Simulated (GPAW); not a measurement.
## Ni K ELNES/XANES of YNiC2 (Amm2) from DFT

What does one-electron theory with a core hole give for the Ni K edge of YNiC2 (Amm2)?

Method: X-ray absorption from dipole matrix elements to empty bands, plane-wave PAW LDA, in GPAW 26.7.0.

Most raw output is cut from this account.

### Step 1. Starting point

The structure is orthorhombic, space group Amm2 (No. 38). Conventional cell: a = 3.611 Å, b = 4.486 Å, c = 5.982 Å, α = 90.00°, β = 90.00°, γ = 90.00°. Nearest to Y lie 8 C at 2.64 to 2.67 Å and 6 Ni at 2.95 Å. Ni has 4 C at 1.93 to 1.98 Å and 6 Y at 2.95 Å nearest. C has 1 C at 1.37 Å and 2 Ni at 1.93 to 1.98 Å and 4 Y at 2.64 to 2.67 Å nearest. Farther neighbours are not listed.

As a file:

```cif
data_structure
_symmetry_space_group_name_H-M 'P 1'
_symmetry_Int_Tables_number 1
_cell_length_a 3.6105
_cell_length_b 3.7387
_cell_length_c 3.7387
_cell_angle_alpha 73.724
_cell_angle_beta 90.000
_cell_angle_gamma 90.000
_cell_volume 48.44
loop_
_atom_site_label
_atom_site_type_symbol
_atom_site_fract_x
_atom_site_fract_y
_atom_site_fract_z
_atom_site_occupancy
Y1 Y 0.00000 0.00314 0.00314 1
Ni2 Ni 0.50000 0.61343 0.61343 1
C3 C 0.50000 0.15059 0.45584 1
C4 C 0.50000 0.45584 0.15059 1
```

### Step 2. Ground state of the crystal

The ground state comes first: it tells whether the system has a gap, which decides how the excited electron is treated.

File scf.py:

```python
import numpy as np
from ase import Atoms
from ase.parallel import parprint, paropen
from gpaw import GPAW, PW, FermiDirac, Mixer, MixerDif, setup_paths
from gpaw.test import gen
setup_paths.insert(0, '.')
gen('Ni', name='nch1s', xcname='LDA', corehole=(1, 0, 0), write_xml=True)
from gpaw.mpi import world
world.barrier()

atoms = Atoms('YNiC2',
    cell=[[3.61051776, 0, 0],
     [0, 2.24279581, 2.99123466],
     [0, -2.24279581, 2.99123466]],
    scaled_positions=[[0, 0.00313647, 0.00313647],
     [0.5, 0.61343209, 0.61343209],
     [0.5, 0.15059106, 0.45584038],
     [0.5, 0.45584038, 0.15059106]],
    magmoms=[0.0, 2.0, 0.0, 0.0],
    pbc=True)
atoms.calc = calc = GPAW(legacy_gpaw=True, mode=PW(430), xc='LDA', setups={1: 'nch1s'},
    kpts={'size': (7, 7, 7), 'gamma': True}, occupations=FermiDirac(0.05),
    charge=0, mixer=MixerDif(0.05, 8, 50), maxiter=150,
    convergence={'density': 0.0001}, txt='scf.txt')
energy = atoms.get_potential_energy() + calc.get_reference_energy()
ef = calc.get_fermi_level()
out = dict(energy=energy, fermi=ef, forces=atoms.get_forces().tolist(), magmoms=atoms.get_magnetic_moments().tolist())
parprint(f'all-electron energy {energy:.4f} eV, Fermi level {ef:.4f} eV')
ev = np.array([[calc.get_eigenvalues(k, s) for k in range(len(calc.get_ibz_k_points()))] for s in range(calc.get_number_of_spins())])
out['homo'], out['lumo'], out['counts'] = ev[ev < ef].max(), ev[ev > ef].min(), sorted(set((ev < ef).sum((0, 2)).tolist()))
out['filled'] = (ev[:, 0] < ef).sum(1).tolist()
import json
with paropen('out.json', 'w') as f:
    json.dump(out, f)
```

Run with:

```
$ OMP_NUM_THREADS=1 mpirun -n 4 gpaw python scf.py
```

It took 40 s on 4 MPI ranks of Arm Neoverse N1, shared host; peak memory 0.22 GiB; 2.7 min of CPU time.

The mesh shows no gap, so the system is treated as a metal and the core electron is put at the Fermi level (neutral cell).

### Step 3. Spectrum without a core hole, Ni atom 2

Without a hole the spectrum is the empty density of states of the right symmetry on the absorber, weighted by matrix elements. It needs only the small cell and serves as the baseline. The data set with a hole of occupation 0 only carries the core orbital.

The absorber has 2 C at 1.93 Å and 2 C at 1.98 Å (4-fold, site symmetry mm2).

File xas.py:

```python
import numpy as np
from ase import Atoms
from ase.parallel import parprint, paropen
from gpaw import GPAW, PW, FermiDirac, Mixer, MixerDif, setup_paths
from gpaw.test import gen
setup_paths.insert(0, '.')
gen('Ni', name='nch1s', xcname='LDA', corehole=(1, 0, 0), write_xml=True)
from gpaw.mpi import world
world.barrier()

atoms = Atoms('YNiC2',
    cell=[[3.61051776, 0, 0],
     [0, 2.24279581, 2.99123466],
     [0, -2.24279581, 2.99123466]],
    scaled_positions=[[0, 0.00313647, 0.00313647],
     [0.5, 0.61343209, 0.61343209],
     [0.5, 0.15059106, 0.45584038],
     [0.5, 0.45584038, 0.15059106]],
    magmoms=[0.0, 2.0, 0.0, 0.0],
    pbc=True)
atoms.calc = calc = GPAW(legacy_gpaw=True, mode=PW(430), xc='LDA', setups={1: 'nch1s'},
    kpts={'size': (9, 10, 10), 'gamma': True}, occupations=FermiDirac(0.1),
    charge=0, mixer=MixerDif(0.05, 8, 50), maxiter=150,
    convergence={'density': 0.0001}, txt='scf.txt')
energy = atoms.get_potential_energy() + calc.get_reference_energy()
ef = calc.get_fermi_level()
out = dict(energy=energy, fermi=ef, forces=atoms.get_forces().tolist(), magmoms=atoms.get_magnetic_moments().tolist())
parprint(f'all-electron energy {energy:.4f} eV, Fermi level {ef:.4f} eV')
ev = np.array([[calc.get_eigenvalues(k, s) for k in range(len(calc.get_ibz_k_points()))] for s in range(calc.get_number_of_spins())])
out['homo'], out['lumo'], out['counts'] = ev[ev < ef].max(), ev[ev > ef].min(), sorted(set((ev < ef).sum((0, 2)).tolist()))
out['filled'] = (ev[:, 0] < ef).sum(1).tolist()

from ase.units import Ha
from gpaw.xas import dipole_matrix_elements
nb = int(calc.get_number_of_electrons() / 2) + 42
top = nb
nscf = calc.fixed_density(kpts={'size': (5, 5, 5), 'gamma': True},
    convergence={'eigenstates': 1.0}, txt='nscf.txt')
nscf.diagonalize_full_hamiltonian(nbands=nb)
cell = atoms.cell.array
ops = [cell.T @ U.T @ np.linalg.inv(cell.T) for U in nscf.wfs.kd.symmetry.op_scc]
E = np.arange(-25, 34, 0.1)
fwhm = np.interp(E, [4, 25], [1.44, 3.5])
Y, X, zero, highest = 0, 0, 1e9, 1e9
for spin in range(nscf.get_number_of_spins()):
    wfs = nscf.wfs
    A = dipole_matrix_elements(wfs.setups[1])
    eps = np.zeros((wfs.kd.nibzkpts, nb))
    d = np.zeros((3, A.shape[1], wfs.kd.nibzkpts, nb), complex)
    for kpt in wfs.kpt_u:
        if kpt.s == spin and 1 in kpt.P_ani:
            eps[kpt.k] = kpt.eps_n * Ha
            d[:, :, kpt.k] = (kpt.weight * wfs.nspins / 2) ** 0.5 * np.inner(A, kpt.P_ani[1])
    world.sum(eps)
    world.sum(d)
    T = np.einsum('amkn,bmkn->abkn', d, d.conj()).real
    T = sum(np.einsum('ai,ijkn,bj->abkn', R, T, R) for R in ops) / len(ops)
    empty = eps > ef
    zero, highest = min(zero, eps[empty].min()), min(highest, eps[:, top - 1].min())
    lines = [(eps, T, empty)] if spin == 0 else lines + [(eps, T, empty)]
for eps, T, empty in lines:
    f = np.einsum('aakn->akn', T).reshape(3, -1)
    x = eps.ravel() - zero
    w = np.interp(x, E, fwhm) / 2.35482
    g = np.exp(-0.5 * ((E[:, None] - x) / w) ** 2) / (w * (2 * np.pi) ** 0.5)
    Y = Y + (f * empty.ravel()) @ g.T
    X = X + (f * ~empty.ravel()) @ g.T
out.update(E=E.round(2).tolist(), xas=Y.tolist(), xes=X.tolist(), zero=zero, valid=highest - zero, nk=len(eps), nb=nb)
for i in range(0, len(E), 10):
    parprint(f'{E[i]:7.2f}', *(f'{v:10.3e}' for v in Y[:, i]))
import json
with paropen('out.json', 'w') as f:
    json.dump(out, f)
```

Run with:

```
$ OMP_NUM_THREADS=1 mpirun -n 4 gpaw python xas.py
```

It took 2.4 min on 4 MPI ranks; peak memory 0.38 GiB; 9.7 min of CPU time.

The Ni K spectrum, Ni atom 2, no core hole (energy from the lowest empty level; intensity scaled to a mean of 1 over the first 20 eV; polarised curves are means over the symmetry-equivalent atoms):

| E (eV) | isotropic | ε ∥ x | ε ∥ y | ε ∥ z |
| --- | --- | --- | --- | --- |
| -2.0 | 0.00 | 0.00 | 0.00 | 0.00 |
| -1.4 | 0.01 | 0.02 | 0.00 | 0.00 |
| -0.8 | 0.06 | 0.13 | 0.03 | 0.02 |
| -0.2 | 0.19 | 0.41 | 0.11 | 0.06 |
| 0.4 | 0.33 | 0.67 | 0.21 | 0.12 |
| 1.0 | 0.40 | 0.73 | 0.31 | 0.17 |
| 1.6 | 0.41 | 0.65 | 0.37 | 0.19 |
| 2.2 | 0.37 | 0.56 | 0.38 | 0.18 |
| 2.8 | 0.34 | 0.51 | 0.35 | 0.17 |
| 3.4 | 0.33 | 0.48 | 0.32 | 0.19 |
| 4.0 | 0.35 | 0.48 | 0.30 | 0.28 |
| 4.6 | 0.43 | 0.61 | 0.27 | 0.40 |
| 5.2 | 0.53 | 0.89 | 0.27 | 0.44 |
| 5.8 | 0.61 | 1.18 | 0.29 | 0.36 |
| 6.4 | 0.56 | 1.19 | 0.24 | 0.26 |
| 7.0 | 0.42 | 0.88 | 0.16 | 0.22 |
| 7.6 | 0.36 | 0.70 | 0.10 | 0.29 |
| 8.2 | 0.50 | 1.00 | 0.08 | 0.42 |
| 8.8 | 0.74 | 1.61 | 0.10 | 0.50 |
| 9.4 | 0.96 | 2.17 | 0.16 | 0.56 |
| 10.0 | 1.15 | 2.48 | 0.27 | 0.71 |
| 10.6 | 1.33 | 2.55 | 0.45 | 0.98 |
| 11.2 | 1.46 | 2.41 | 0.68 | 1.29 |
| 11.8 | 1.49 | 2.07 | 0.96 | 1.46 |
| 12.4 | 1.45 | 1.67 | 1.26 | 1.43 |
| 13.0 | 1.41 | 1.35 | 1.58 | 1.30 |
| 13.6 | 1.39 | 1.16 | 1.83 | 1.17 |
| 14.2 | 1.41 | 1.09 | 2.00 | 1.13 |
| 14.8 | 1.49 | 1.06 | 2.21 | 1.20 |
| 15.4 | 1.64 | 1.03 | 2.50 | 1.38 |
| 16.0 | 1.77 | 1.00 | 2.74 | 1.58 |
| 16.6 | 1.80 | 0.97 | 2.73 | 1.71 |
| 17.2 | 1.71 | 0.90 | 2.48 | 1.75 |
| 17.8 | 1.56 | 0.80 | 2.13 | 1.76 |
| 18.4 | 1.46 | 0.74 | 1.83 | 1.81 |
| 19.0 | 1.43 | 0.75 | 1.62 | 1.91 |
| 19.6 | 1.42 | 0.84 | 1.45 | 1.99 |
| 20.2 | 1.42 | 0.96 | 1.29 | 2.01 |
| 20.8 | 1.40 | 1.08 | 1.15 | 1.97 |
| 21.4 | 1.39 | 1.17 | 1.08 | 1.92 |
| 22.0 | 1.41 | 1.23 | 1.09 | 1.91 |
| 22.6 | 1.47 | 1.29 | 1.18 | 1.94 |
| 23.2 | 1.54 | 1.36 | 1.29 | 1.97 |
| 23.8 | 1.59 | 1.44 | 1.37 | 1.96 |
| 24.4 | 1.61 | 1.50 | 1.40 | 1.91 |
| 25.0 | 1.59 | 1.52 | 1.40 | 1.84 |
| 25.6 | 1.56 | 1.51 | 1.38 | 1.77 |
| 26.2 | 1.51 | 1.48 | 1.36 | 1.71 |
| 26.8 | 1.47 | 1.45 | 1.32 | 1.66 |
| 27.4 | 1.43 | 1.45 | 1.26 | 1.60 |
| 28.0 | 1.40 | 1.46 | 1.19 | 1.54 |
| 28.6 | 1.37 | 1.48 | 1.14 | 1.49 |
| 29.2 | 1.36 | 1.48 | 1.14 | 1.46 |
| 29.8 | 1.37 | 1.48 | 1.19 | 1.45 |
| 30.4 | 1.40 | 1.45 | 1.30 | 1.44 |
| 31.0 | 1.42 | 1.39 | 1.44 | 1.43 |
| 31.6 | 1.44 | 1.32 | 1.59 | 1.41 |

Main maxima below 30 eV (height): 1.3 eV (0.41), 5.9 eV (0.61), 11.7 eV (1.50), 16.4 eV (1.81) and 24.4 eV (1.61). A K edge sees empty p states. The first eV above the zero hold little dipole weight, as the lowest empty bands are of d character; the main edge, of 4p character, rises through 0.6 near 8 eV above the zero.

The same matrix elements for filled bands give the Ni K emission of Ni atom 2 (ground-state approximation; energy from the lowest empty level, largest value 1):

| E (eV) | emission |
| --- | --- |
| -24.00 | 0.00 |
| -23.25 | 0.02 |
| -22.50 | 0.03 |
| -21.75 | 0.01 |
| -21.00 | 0.00 |
| -20.25 | 0.00 |
| -19.50 | 0.00 |
| -18.75 | 0.00 |
| -18.00 | 0.00 |
| -17.25 | 0.00 |
| -16.50 | 0.03 |
| -15.75 | 0.20 |
| -15.00 | 0.35 |
| -14.25 | 0.15 |
| -13.50 | 0.01 |
| -12.75 | 0.00 |
| -12.00 | 0.00 |
| -11.25 | 0.00 |
| -10.50 | 0.01 |
| -9.75 | 0.13 |
| -9.00 | 0.38 |
| -8.25 | 0.45 |
| -7.50 | 0.40 |
| -6.75 | 0.66 |
| -6.00 | 0.97 |
| -5.25 | 0.92 |
| -4.50 | 0.59 |
| -3.75 | 0.61 |
| -3.00 | 0.93 |
| -2.25 | 0.92 |
| -1.50 | 0.79 |
| -0.75 | 0.59 |
| 0.00 | 0.28 |
| 0.75 | 0.05 |
| 1.50 | 0.00 |
| 2.25 | 0.00 |
| 3.00 | 0.00 |

Emission maxima: -15.0 eV (0.35), -8.4 eV (0.46), -5.8 eV (1.00) and -2.8 eV (0.96).

### Step 4. Reference energy of the supercell

The photon energy needs a difference of total energies, so the cell and mesh of the coming hole run are first run without a hole.

File scf.py:

```python
import numpy as np
from ase import Atoms
from ase.parallel import parprint, paropen
from gpaw import GPAW, PW, FermiDirac, Mixer, MixerDif, setup_paths
from gpaw.test import gen
setup_paths.insert(0, '.')
gen('Ni', name='nch1s', xcname='LDA', corehole=(1, 0, 0), write_xml=True)
from gpaw.mpi import world
world.barrier()

atoms = Atoms('Y6Ni6C12',
    cell=[[-3.61051776, 0, 5.98246932],
     [-3.61051776, 0, -5.98246932],
     [0, -6.72838743, 2.99123466]],
    scaled_positions=[[0.00156824, 0.99843176, 0],
     [0.50156824, 0.49843177, 0],
     [0.1682349, 0.8317651, 0.33333333],
     [0.6682349, 0.3317651, 0.33333333],
     [0.33490157, 0.66509843, 0.66666667],
     [0.83490157, 0.16509843, 0.66666667],
     [0.05671604, 0.44328395, 0],
     [0.55671605, 0.94328395, 0],
     [0.22338271, 0.27661729, 0.33333333],
     [0.72338271, 0.77661729, 0.33333333],
     [0.39004938, 0.10995062, 0.66666667],
     [0.89004938, 0.60995062, 0.66666667],
     [0.87617042, 0.62382958, 0.10174977],
     [0.37617042, 0.12382958, 0.10174977],
     [0.04283708, 0.45716292, 0.43508311],
     [0.54283708, 0.95716292, 0.43508311],
     [0.20950375, 0.29049625, 0.76841644],
     [0.70950375, 0.79049625, 0.76841644],
     [0.9270453, 0.5729547, 0.89825023],
     [0.4270453, 0.0729547, 0.89825023],
     [0.09371197, 0.40628803, 0.23158356],
     [0.59371197, 0.90628803, 0.23158356],
     [0.26037864, 0.23962136, 0.56491689],
     [0.76037864, 0.73962136, 0.56491689]],
    magmoms=[0.0, 0.0, 0.0, 0.0, 0.0, 0.0, 2.0, 2.0, 2.0, 2.0, 2.0, 2.0, 0.0, 0.0, 0.0, 0.0, 0.0, 0.0, 0.0, 0.0, 0.0, 0.0, 0.0, 0.0],
    pbc=True)
atoms.calc = calc = GPAW(legacy_gpaw=True, mode=PW(430), xc='LDA', setups={6: 'nch1s'},
    kpts={'size': (3, 3, 3), 'gamma': True}, occupations=FermiDirac(0.1),
    charge=0, mixer=MixerDif(0.05, 8, 50), maxiter=150,
    convergence={'density': 0.0001}, txt='scf.txt')
energy = atoms.get_potential_energy() + calc.get_reference_energy()
ef = calc.get_fermi_level()
out = dict(energy=energy, fermi=ef, forces=atoms.get_forces().tolist(), magmoms=atoms.get_magnetic_moments().tolist())
parprint(f'all-electron energy {energy:.4f} eV, Fermi level {ef:.4f} eV')
ev = np.array([[calc.get_eigenvalues(k, s) for k in range(len(calc.get_ibz_k_points()))] for s in range(calc.get_number_of_spins())])
out['homo'], out['lumo'], out['counts'] = ev[ev < ef].max(), ev[ev > ef].min(), sorted(set((ev < ef).sum((0, 2)).tolist()))
out['filled'] = (ev[:, 0] < ef).sum(1).tolist()
import json
with paropen('out.json', 'w') as f:
    json.dump(out, f)
```

Run with:

```
$ OMP_NUM_THREADS=1 mpirun -n 4 gpaw python scf.py
```

The job ended after 11 min (4 MPI ranks; peak memory 0.77 GiB; 45 min of CPU time).

Reference energy: -812169.566 eV with the cores included.

[end of part 1 of 2]

[Logs are printed without paths, hosts, clocks, repeated set-up lines and the standing remarks that a program may print on its own settings, such as how far it seeks lower states.]

[Hosts, paths, dates, database ids (printed as entryN), source tags and the programs' standing remarks are cut or masked in the printed files.]

[Lists of maxima count a maximum above −3 eV only where it reaches 4 % of the highest in the window and stands out from its surroundings by 2 % of it (1.5 % where it reaches 55 %); shoulders and weaker maxima are passed over, and of the rest the first, up to two pre-edge ones and the few strongest are named.]
